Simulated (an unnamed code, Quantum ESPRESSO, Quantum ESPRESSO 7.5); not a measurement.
# Charging Ru(0001), 4 layers, one monolayer of N on fcc sites

Wanted: the capacitance of Ru(0001), 4 layers, one monolayer of N on fcc sites by the effective screening medium.

Main program and level: Quantum ESPRESSO 7.5; plane-wave DFT, PBE, GBRV ultrasoft pseudopotentials (geometry by the unnamed code with PAW datasets; geometry under PBE).

**1. The structure**

The cell holds 5 atoms: 4 Ru and 1 N. Cell: a = 2.700 Å, b = 2.700 Å, c = 24.415 Å, α = 90.0°, β = 90.0°, γ = 60.0°. It derives from Ru. Vacuum lies along c.

Structure file:

```cif
data_structure
_symmetry_space_group_name_H-M 'P 1'
_symmetry_Int_Tables_number 1
_cell_length_a 2.7000
_cell_length_b 2.7000
_cell_length_c 24.4152
_cell_angle_alpha 90.000
_cell_angle_beta 90.000
_cell_angle_gamma 60.000
_cell_volume 154.14
loop_
_atom_site_label
_atom_site_type_symbol
_atom_site_fract_x
_atom_site_fract_y
_atom_site_fract_z
_atom_site_occupancy
Ru1 Ru 0.66667 0.66667 0.31947 1
Ru2 Ru 0.00000 0.00000 0.40706 1
Ru3 Ru 0.66667 0.66667 0.49464 1
Ru4 Ru 0.00000 0.00000 0.58223 1
N5 N 0.33333 0.33333 0.64406 1
```

This run has no spin polarisation although its electron count is odd. A spin-polarised state was not tried and may lie lower.

**2. Geometry from the unnamed code**

The geometry comes first, from a plane-wave PAW code, so that the later runs on this slab share one structure.

input.yaml reads:

```yaml
crystal:
  lattice:
    - [2.7, 0.0, 0.0]
    - [1.35, 2.3382685902, 0.0]
    - [0.0, 0.0, 24.4152]
  atoms:
    - { symbol: Ru, position: [0.6666666667, 0.6666666667, 0.3194731151] }
    - { symbol: Ru, position: [0.0, 0.0, 0.4070578984] }
    - { symbol: Ru, position: [0.6666666667, 0.6666666667, 0.4946426816] }
    - { symbol: Ru, position: [0.0, 0.0, 0.5822274649] }
    - { symbol: "N", position: [0.3333333333, 0.3333333333, 0.6440579064] }
kpoints:
  mp_grid: { grid: [12, 12, 1] }
hamiltonian:
  xc: pbe
scf:
  occupations: { method: fermi_dirac, width: 0.1 }
  convergence: { dr2_threshold: 1.0e-08 }
efield:
  axis: 3
  dipole_correction: true
  ramp_position: 0.97
  ramp_width: 0.04
relax:
  f_tol: 0.01
  constraints: [{ sites: [0, 1] }]
output:
  write_potential: true
  write_density: true
  volumetric_format: npy
```

Started as:

```console
> dft run input.yaml --threads 4 --pin off --max-ram 8192MiB --backend cpu --events-out ev --progress --plain --runs-dir out
```

Numbers of over 12 decimals in the logs are rounded to 6 here.

Output:

```text
Engine: dft, aarch64-unknown-linux-gnu
Pseudopotentials: kind: paw
Pseudopotential: Ru, paw, valence charge 16, recommended cutoff 420 eV (normal), Ru.paw
Pseudopotential: N, paw, valence charge 5, recommended cutoff 420 eV (normal), N.paw
Functional definition: PBE
  parameter kappa = 0.804
  parameter beta = 0.066725
  exchange = pbe_x(kappa = kappa, mu = beta*pi^2/3)
  correlation = pbe_c(beta = beta)
Crystal: 5 atoms, lattice volume = 154.141 Å³
Basis set: ecut = 420 eV, 3063 PW (Γ), exchange–correlation on 40×40×360 points (8 copies of the dense FFT grid, shifted against one another)
Bands: 42, of which v1, the nominal top of the filled ones, is band 35 counted from 1 (34 counted from 0)
Symmetry: 6 space group operations
Space group: P3m1 (ITA 156), of the structure as read, at distance tolerance 5.4e-5 Å
k-points: 19 of 144 (time reversal used)
Non-local potential: Ru, projectors of the file, l = 0: 3, l = 1: 2, l = 2: 2, l = 3: 1
Non-local potential: N, projectors of the file, l = 0: 2, l = 1: 2, l = 2: 1
PAW form: soft (Blöchl's): semilocal exchange-correlation on the pseudo side does not see the compensation charge
PAW one-centre angular grid: Ru, 590 points (default); XC on 64 Gauss nodes
PAW one-centre angular grid: N, 110 points (default); XC on 64 Gauss nodes
Initial density: superposition of atomic densities (neutral atoms: chi_scale 0, normalization atom), corrected by the library's trained network
Initial wavefunctions: pseudopotential atomic-orbital guess
Functional: x = pbe(κ = 0.804, μ = 0.219515), c = pbe(β = 0.066725)
SCF iter   1: F=—  HF=-23895.489645 eV  |F-HF|=—  |Δ(HF+E_count)|=         —  Δρ=1.60e-2  dr2=6.08e0  ethr=1.77e-3  p=-0.057 e·Å  D=-6.67e-2 V/Å  ΔV_dip=1.63 eV  dr2_dipole=2.60e0  V_vac-E_F(+/−)=6.46/4.84 eV  ⟨swp⟩=8.2  Hψ=3804  notcnv=0
efield: sawtooth ramp at fractional position 0.9700 (set: `efield.ramp_position`, or a place that a band, a saddle search or an elastic batch's reference lends), width 0.0400; the density the first Hamiltonian is built on has a dipole p = -0.057 e·Å; the dipole correction subtracts the counter field D = -6.67e-2 V/Å, which shifts the + side's vacuum level by +1.63 eV against the − side's; the planar-averaged density in the ramp window peaks in size at 6.3e-6 e/Å³
preconditioner: auto → LDOS  [metal: Δε(μ)=0.058 eV  Ē_g=5.373 eV  σ=0.100 eV  W_gap=0.14  n_scr=18 (ndim 8)  ℏωp=18.2 eV  f_vac=0.554  D(μ)=4.01/eV (n_scr^D=16)  β→1.0]
SCF iter   2: F=—  HF=-23895.379029 eV  |F-HF|=—  |Δ(HF+E_count)|=   1.11e-1  Δρ=5.52e-3  dr2=5.34e-2  ethr=1.77e-3  p=-0.092 e·Å  D=-1.08e-1 V/Å  ΔV_dip=2.64 eV  dr2_dipole=1.66e-5  V_vac-E_F(+/−)=7.59/4.95 eV  ⟨swp⟩=1.9  Hψ=1000  notcnv=0
SCF iter   3: F=—  HF=-23895.381937 eV  |F-HF|=—  |Δ(HF+E_count)|=   2.91e-3  Δρ=3.88e-3  dr2=5.01e-2  ethr=7.75e-5  p=-0.087 e·Å  D=-1.02e-1 V/Å  ΔV_dip=2.48 eV  dr2_dipole=3.99e-3  V_vac-E_F(+/−)=7.49/5.00 eV  ⟨swp⟩=2.7  Hψ=1715  notcnv=0
SCF iter   4: F=—  HF=-23895.377015 eV  |F-HF|=—  |Δ(HF+E_count)|=   4.92e-3  Δρ=7.99e-4  dr2=2.91e-3  ethr=7.26e-5  p=-0.089 e·Å  D=-1.04e-1 V/Å  ΔV_dip=2.54 eV  dr2_dipole=7.86e-5  V_vac-E_F(+/−)=7.55/5.01 eV  ⟨swp⟩=2.2  Hψ=1264  notcnv=0
SCF iter   5: F=—  HF=-23895.376470 eV  |F-HF|=—  |Δ(HF+E_count)|=   5.46e-4  Δρ=2.24e-4  dr2=1.45e-4  ethr=4.21e-6  p=-0.089 e·Å  D=-1.04e-1 V/Å  ΔV_dip=2.54 eV  dr2_dipole=5.91e-6  V_vac-E_F(+/−)=7.56/5.02 eV  ⟨swp⟩=3.0  Hψ=1443  notcnv=0
SCF iter   6: F=—  HF=-23895.376483 eV  |F-HF|=—  |Δ(HF+E_count)|=   1.34e-5  Δρ=5.24e-5  dr2=9.89e-6  ethr=2.10e-7  p=-0.089 e·Å  D=-1.04e-1 V/Å  ΔV_dip=2.54 eV  dr2_dipole=1.02e-7  V_vac-E_F(+/−)=7.56/5.02 eV  ⟨swp⟩=2.5  Hψ=1330  notcnv=0
SCF iter   7: F=—  HF=-23895.376499 eV  |F-HF|=—  |Δ(HF+E_count)|=   1.62e-5  Δρ=1.94e-5  dr2=2.24e-6  ethr=1.43e-8  p=-0.088 e·Å  D=-1.04e-1 V/Å  ΔV_dip=2.53 eV  dr2_dipole=6.06e-8  V_vac-E_F(+/−)=7.56/5.03 eV  ⟨swp⟩=3.1  Hψ=1552  notcnv=0
SCF iter   8: F=—  HF=-23895.376499 eV  |F-HF|=—  |Δ(HF+E_count)|=   2.89e-7  Δρ=9.11e-6  dr2=3.94e-7  ethr=3.24e-9  p=-0.088 e·Å  D=-1.04e-1 V/Å  ΔV_dip=2.53 eV  dr2_dipole=2.16e-7  V_vac-E_F(+/−)=7.56/5.03 eV  ⟨swp⟩=2.3  Hψ=1207  notcnv=0
SCF iter   9: F=—  HF=-23895.376499 eV  |F-HF|=—  |Δ(HF+E_count)|=   1.65e-7  Δρ=3.84e-6  dr2=6.07e-8  ethr=5.71e-10  p=-0.088 e·Å  D=-1.04e-1 V/Å  ΔV_dip=2.53 eV  dr2_dipole=1.55e-9  V_vac-E_F(+/−)=7.56/5.03 eV  ⟨swp⟩=2.3  Hψ=1228  notcnv=0
SCF iter  10: F=-23895.376499 eV  HF=-23895.376499 eV  |F-HF|=7.08e-8  |Δ(HF+E_count)|=   1.30e-7  Δρ=1.64e-6  dr2=3.68e-9  ethr=1.45e-11  p=-0.088 e·Å  D=-1.04e-1 V/Å  ΔV_dip=2.53 eV  dr2_dipole=1.26e-9  V_vac-E_F(+/−)=7.56/5.03 eV  ⟨swp⟩=11.2  Hψ=6358  notcnv=0
SCF 1 converged in 10 iterations: F = -23895.376499 eV  dr2 = 3.68e-9
  greatest PAW one-centre occupation: 0.998 electrons in one spin orbital (limit 2), on the Ru atom at site 0 (counted from 0), in its partial waves of l = 0
relax step   1: F+E_penalty+E_count = -23895.37649931 eV  Δ(F+E_penalty+E_count) = +0.000e0 eV  max|allowed force component| = 5.239e0 eV/Å  Δτ_max = 0.0000 Å  (10 SCF iters, accepted)
Initial density: handed on by an earlier stage of this run
Initial wavefunctions: those handed on with the density
SCF iter   1: F=—  HF=-23896.308984 eV  |F-HF|=—  |Δ(HF+E_count)|=         —  Δρ=2.57e-2  dr2=2.32e0  ethr=3.10e-3  p=-0.088 e·Å  D=-1.04e-1 V/Å  ΔV_dip=2.53 eV  dr2_dipole=2.09e-1  V_vac-E_F(+/−)=7.58/5.05 eV  ⟨swp⟩=5.6  Hψ=2140  notcnv=0
efield: sawtooth ramp at fractional position 0.9700 (set: `efield.ramp_position`, or a place that a band, a saddle search or an elastic batch's reference lends), width 0.0400; the density the first Hamiltonian is built on has a dipole p = -0.088 e·Å; the dipole correction subtracts the counter field D = -1.04e-1 V/Å, which shifts the + side's vacuum level by +2.53 eV against the − side's; the planar-averaged density in the ramp window peaks in size at 1.4e-6 e/Å³
preconditioner: auto → LDOS  [metal: Δε(μ)=0.168 eV  Ē_g=5.568 eV  σ=0.100 eV  W_gap=0.39  n_scr=18 (ndim 8)  ℏωp=18.2 eV  f_vac=0.552  D(μ)=3.26/eV (n_scr^D=14)  β→1.0]
SCF iter   2: F=—  HF=-23896.219817 eV  |F-HF|=—  |Δ(HF+E_count)|=   8.92e-2  Δρ=2.10e-2  dr2=1.66e0  ethr=3.10e-3  p=-0.097 e·Å  D=-1.14e-1 V/Å  ΔV_dip=2.77 eV  dr2_dipole=2.54e-1  V_vac-E_F(+/−)=7.79/5.02 eV  ⟨swp⟩=2.0  Hψ=1437  notcnv=0
SCF iter   3: F=—  HF=-23896.128309 eV  |F-HF|=—  |Δ(HF+E_count)|=   9.15e-2  Δρ=2.47e-3  dr2=8.59e-2  ethr=2.41e-3  p=-0.087 e·Å  D=-1.02e-1 V/Å  ΔV_dip=2.49 eV  dr2_dipole=3.48e-2  V_vac-E_F(+/−)=7.56/5.07 eV  ⟨swp⟩=2.0  Hψ=979  notcnv=0
[...]
SCF iter   5: F=—  HF=-23896.177210 eV  |F-HF|=—  |Δ(HF+E_count)|=   1.91e-5  Δρ=1.15e-4  dr2=6.15e-5  ethr=3.36e-7  p=-0.072 e·Å  D=-8.42e-2 V/Å  ΔV_dip=2.06 eV  dr2_dipole=5.07e-7  V_vac-E_F(+/−)=7.14/5.08 eV  ⟨swp⟩=2.1  Hψ=1139  notcnv=0
SCF iter   6: F=—  HF=-23896.177208 eV  |F-HF|=—  |Δ(HF+E_count)|=   2.00e-6  Δρ=4.28e-5  dr2=8.38e-6  ethr=8.91e-8  p=-0.071 e·Å  D=-8.38e-2 V/Å  ΔV_dip=2.05 eV  dr2_dipole=4.10e-7  V_vac-E_F(+/−)=7.13/5.08 eV  ⟨swp⟩=2.1  Hψ=1132  notcnv=0
SCF iter   7: F=—  HF=-23896.177210 eV  |F-HF|=—  |Δ(HF+E_count)|=   1.77e-6  Δρ=1.73e-5  dr2=8.89e-7  ethr=1.21e-8  p=-0.071 e·Å  D=-8.34e-2 V/Å  ΔV_dip=2.04 eV  dr2_dipole=2.48e-8  V_vac-E_F(+/−)=7.12/5.08 eV  ⟨swp⟩=2.1  Hψ=1171  notcnv=0
SCF iter   8: F=—  HF=-23896.177210 eV  |F-HF|=—  |Δ(HF+E_count)|=   1.02e-7  Δρ=3.80e-6  dr2=3.26e-8  ethr=1.29e-9  p=-0.071 e·Å  D=-8.33e-2 V/Å  ΔV_dip=2.03 eV  dr2_dipole=4.41e-11  V_vac-E_F(+/−)=7.12/5.08 eV  ⟨swp⟩=2.2  Hψ=1189  notcnv=0
SCF iter   9: F=-23896.177210 eV  HF=-23896.177210 eV  |F-HF|=2.47e-8  |Δ(HF+E_count)|=   1.29e-7  Δρ=9.60e-7  dr2=2.60e-9  ethr=1.45e-11  p=-0.071 e·Å  D=-8.33e-2 V/Å  ΔV_dip=2.03 eV  dr2_dipole=3.23e-12  V_vac-E_F(+/−)=7.11/5.08 eV  ⟨swp⟩=11.5  Hψ=6528  notcnv=0
SCF 3 converged in 9 iterations: F = -23896.177210 eV  dr2 = 2.60e-9
relax step   3: F+E_penalty+E_count = -23896.17721046 eV  Δ(F+E_penalty+E_count) = -4.837e-2 eV  max|allowed force component| = 7.829e-2 eV/Å  Δτ_max = 0.0809 Å  (9 SCF iters, accepted)
[...]
relax step   4: F+E_penalty+E_count = -23896.17776695 eV  Δ(F+E_penalty+E_count) = -5.565e-4 eV  max|allowed force component| = 6.209e-2 eV/Å  Δτ_max = 0.0353 Å  (8 SCF iters, accepted)
SCF iter   1: F=—  HF=-23896.178494 eV  |F-HF|=—  |Δ(HF+E_count)|=         —  Δρ=1.22e-3  dr2=3.86e-3  ethr=4.90e-5  p=-0.071 e·Å  D=-8.31e-2 V/Å  ΔV_dip=2.03 eV  dr2_dipole=1.35e-3  V_vac-E_F(+/−)=7.11/5.08 eV  ⟨swp⟩=2.0  Hψ=1593  notcnv=0
efield: sawtooth ramp at fractional position 0.9700 (set: `efield.ramp_position`, or a place that a band, a saddle search or an elastic batch's reference lends), width 0.0400; the density the first Hamiltonian is built on has a dipole p = -0.071 e·Å; the dipole correction subtracts the counter field D = -8.31e-2 V/Å, which shifts the + side's vacuum level by +2.03 eV against the − side's; the planar-averaged density in the ramp window peaks in size at 1.8e-6 e/Å³
preconditioner: auto → LDOS  [metal: Δε(μ)=0.218 eV  Ē_g=5.651 eV  σ=0.100 eV  W_gap=0.43  n_scr=18 (ndim 8)  ℏωp=18.2 eV  f_vac=0.555  D(μ)=4.11/eV (n_scr^D=16)  β→1.0]
SCF iter   2: F=—  HF=-23896.178402 eV  |F-HF|=—  |Δ(HF+E_count)|=   9.24e-5  Δρ=5.92e-4  dr2=1.82e-3  ethr=5.59e-6  p=-0.071 e·Å  D=-8.31e-2 V/Å  ΔV_dip=2.03 eV  dr2_dipole=5.40e-4  V_vac-E_F(+/−)=7.11/5.08 eV  ⟨swp⟩=2.9  Hψ=1312  notcnv=0
SCF iter   3: F=—  HF=-23896.178232 eV  |F-HF|=—  |Δ(HF+E_count)|=   1.70e-4  Δρ=1.34e-4  dr2=2.73e-5  ethr=2.64e-6  p=-0.071 e·Å  D=-8.32e-2 V/Å  ΔV_dip=2.03 eV  dr2_dipole=1.43e-6  V_vac-E_F(+/−)=7.11/5.08 eV  ⟨swp⟩=2.0  Hψ=1171  notcnv=0
SCF iter   4: F=—  HF=-23896.178222 eV  |F-HF|=—  |Δ(HF+E_count)|=   9.71e-6  Δρ=3.82e-5  dr2=6.41e-6  ethr=3.96e-8  p=-0.071 e·Å  D=-8.32e-2 V/Å  ΔV_dip=2.03 eV  dr2_dipole=3.50e-7  V_vac-E_F(+/−)=7.11/5.08 eV  ⟨swp⟩=3.0  Hψ=1689  notcnv=0
SCF iter   5: F=—  HF=-23896.178222 eV  |F-HF|=—  |Δ(HF+E_count)|=   6.84e-7  Δρ=1.55e-5  dr2=1.36e-6  ethr=9.29e-9  p=-0.071 e·Å  D=-8.32e-2 V/Å  ΔV_dip=2.03 eV  dr2_dipole=3.07e-7  V_vac-E_F(+/−)=7.11/5.08 eV  ⟨swp⟩=2.1  Hψ=1152  notcnv=0
SCF iter   6: F=—  HF=-23896.178222 eV  |F-HF|=—  |Δ(HF+E_count)|=   2.48e-7  Δρ=4.86e-6  dr2=8.17e-8  ethr=1.97e-9  p=-0.071 e·Å  D=-8.33e-2 V/Å  ΔV_dip=2.03 eV  dr2_dipole=4.20e-10  V_vac-E_F(+/−)=7.11/5.08 eV  ⟨swp⟩=2.4  Hψ=1204  notcnv=0
SCF iter   7: F=-23896.178222 eV  HF=-23896.178222 eV  |F-HF|=9.13e-8  |Δ(HF+E_count)|=   9.64e-8  Δρ=1.71e-6  dr2=2.20e-9  ethr=1.45e-11  p=-0.071 e·Å  D=-8.33e-2 V/Å  ΔV_dip=2.03 eV  dr2_dipole=6.51e-11  V_vac-E_F(+/−)=7.11/5.08 eV  ⟨swp⟩=11.8  Hψ=6547  notcnv=0
SCF 5 converged in 7 iterations: F = -23896.178222 eV  dr2 = 2.20e-9
relax step   5: F+E_penalty+E_count = -23896.17822208 eV  Δ(F+E_penalty+E_count) = -4.551e-4 eV  max|allowed force component| = 6.636e-3 eV/Å  Δτ_max = 0.0138 Å  (7 SCF iters, accepted)
NSCF: frozen V_eff on 19 k-points
the band table was solved once a step of the walk had ended and its energy, with any forces and stress, was formed, with the checks that follow a solve (3769 applications of the Hamiltonian). They found nothing against the state; the energy, forces and stress were not computed again (output.eigenvalues in the input reference)
WARN: The output density's exchange-correlation potential varies sharply where the density is thin. Do not read a vacuum level from v_tot or v_xc, or from such a field of the output density. On a cell that repeats whose density bears no net charge and no dipole along the vacuum's axis use v_es (v_loc + v_h of the components); under efield.dipole_correction with no amplitude use v_es + v_field, which holds any externa [...]
SCF converged after 7 iterations
Free energy (F): -23896.178222 eV
Harris-Foulkes:  -23896.178222 eV  (|F-HF|=9.13e-8)
Internal energy: -23896.039683 eV  (E = F + TS)
E sigma→0 (E₀):  -23896.108952 eV
Entropy (-TS):   -0.138540 eV (-27.708 meV/atom)
Fermi energy:    5.033128 eV
Dipole field:    D = -0.083271 V/Å  (p = -0.070933 e·Å, saw-weighted, corrected)
Work function:   Φ+ = 7.1128 eV   Φ− = 5.0797 eV
Levels:          The Fermi level and band energies are counted from a zero that moves with the ramp; work functions are not
--- Per-component energies (eV) ---
  E_band       = -1414.233093
  E_kinetic    = 2180.288308
  E_local      = -112014.342241  (includes V_loc(G=0)·N_el)
  E_nonlocal   = 1419.481138
  E_hartree    = 54468.702886
  E_xc         = -819.320378
  E_vxc        = -1029.213516  (∫ρ·V_xc dr)
  E_paw        = -13969.187063  (= ΣΔE_a)
  E_vpaw       = -904.537755  (= ΣTr[D̂ρ^β])
  E_aug_tail   = -0.000692  (compensation charges beyond the density's cutoff)
  E_efield     = 0.002953  (sawtooth field / dipole correction)
  E_vefield    = -3.310361  (∫n·V_field dr)
  E_ewald      = 44838.335407
  E_smearing   = -0.138540  (= −TS)
  E_closure    = -0.000000  (closes the sum)
  Σ components = -23896.178222   (vs F -23896.178222, Δ=0.00e0)
--- Forces (eV/Å), atoms counted from 1 ---
  atom   1  Ru     0.00000000     0.00000000     0.65878543
  atom   2  Ru    -0.00000000     0.00000000    -0.66508975
  atom   3  Ru     0.00000000    -0.00000000     0.00663603
  atom   4  Ru     0.00000000     0.00000000     0.00271212
  atom   5  N     -0.00000000     0.00000000    -0.00305655
  max |Σ_I F_I| component: 1.27e-5 eV/Å
--- Band table (eV; the first three rows and the last of 19) ---
  k-point 0: bands = [... 31 lower, 3.5109, 3.7840, 3.7840, 4.3626, 4.3626, 5.0533, 5.5227, 5.5227, ... 3 higher]
  k-point 1: bands = [... 31 lower, 3.2918, 3.7066, 3.7204, 4.2422, 4.3252, 4.8323, 5.1786, 5.4985, ... 3 higher]
  k-point 2: bands = [... 31 lower, 3.4492, 3.4601, 3.8520, 3.9060, 4.3548, 4.7211, 5.1380, 5.4376, ... 3 higher]
  k-point 18: bands = [... 31 lower, 3.7212, 3.9996, 5.3307, 5.4758, 5.5209, 5.6178, 6.1748, 7.1780, ... 3 higher]
--- Relaxed structure (5 steps of the walk, 5 accepted, 0 SCFs on fresh bases) ---
  F+E_penalty+E_count = -23896.17822208 eV   max|allowed force component| = 6.636e-3 eV/Å
  atoms:
    - { symbol: Ru, position: [0.666667, 0.666667, 0.319473] }
    - { symbol: Ru, position: [-1.850371707762447e-17, -1.8503717077624474e-17, 0.407058] }
    - { symbol: Ru, position: [0.666667, 0.666667, 0.493206] }
    - { symbol: Ru, position: [-9.377515041957849e-18, -1.8503717077624465e-17, 0.591318] }
    - { symbol: N, position: [0.333333, 0.333333, 0.640393] }
```

Wall time 14 s (4 threads of Arm Neoverse V2, shared host); peak memory 0.48 GiB; 54 s of CPU time.

The steps of the relaxation:

```
step  energy less that of the first step (eV)  largest force component (eV/Å)
   1                                   0.0000                          5.2386
   2                                  -0.7523                          1.2328
   3                                  -0.8007                          0.0783
   4                                  -0.8013                          0.0621
   5                                  -0.8017                          0.0066
```

The atoms that moved most (Å):

```
atom     dx     dy      dz  length
 Ru4  0.000  0.000   0.222   0.222
  N5  0.000  0.000  -0.089   0.089
 Ru3  0.000  0.000  -0.035   0.035
```

The relaxed structure:

```xyz
5
Lattice="2.7000 0.0000 0.0000 1.3500 2.3383 0.0000 0.0000 0.0000 24.4152" Properties=species:S:1:pos:R:3
Ru    2.7000    1.5588    7.8000
Ru    0.0000    0.0000    9.9384
Ru    2.7000    1.5588   12.0417
Ru    0.0000    0.0000   14.4371
N     1.3500    0.7794   15.6353
```

The relaxation lowers the energy by 160 meV an atom. Held were the atoms numbered 1 and 2; the forces quoted are those on the free ones.

Numbers from this step:

- free energy: -23896.1782 eV
- energy at zero smearing: -23896.1090 eV
- smearing term TS: 0.1385 eV
- Fermi energy: 5.033 eV
- symmetry operations: 6
- work function of the upper face: 7.113 eV
- work function of the lower face: 5.080 eV
- dipole along the normal: -0.07093 e·Å

(Continued in part 2 of 6.)

[Logs are printed without paths, hosts, clocks, repeated set-up lines and the standing remarks that a program may print on its own settings, such as how far it seeks lower states.]

[Hosts, paths, dates, database ids (printed as entryN), source tags and the programs' standing remarks are cut or masked in the printed files.]

[Maps of the electrostatic potential energy from the unnamed code leave out the sawtooth potential of an applied field or a dipole correction, so their vacuum need not be flat; planar profiles and work functions include it.]
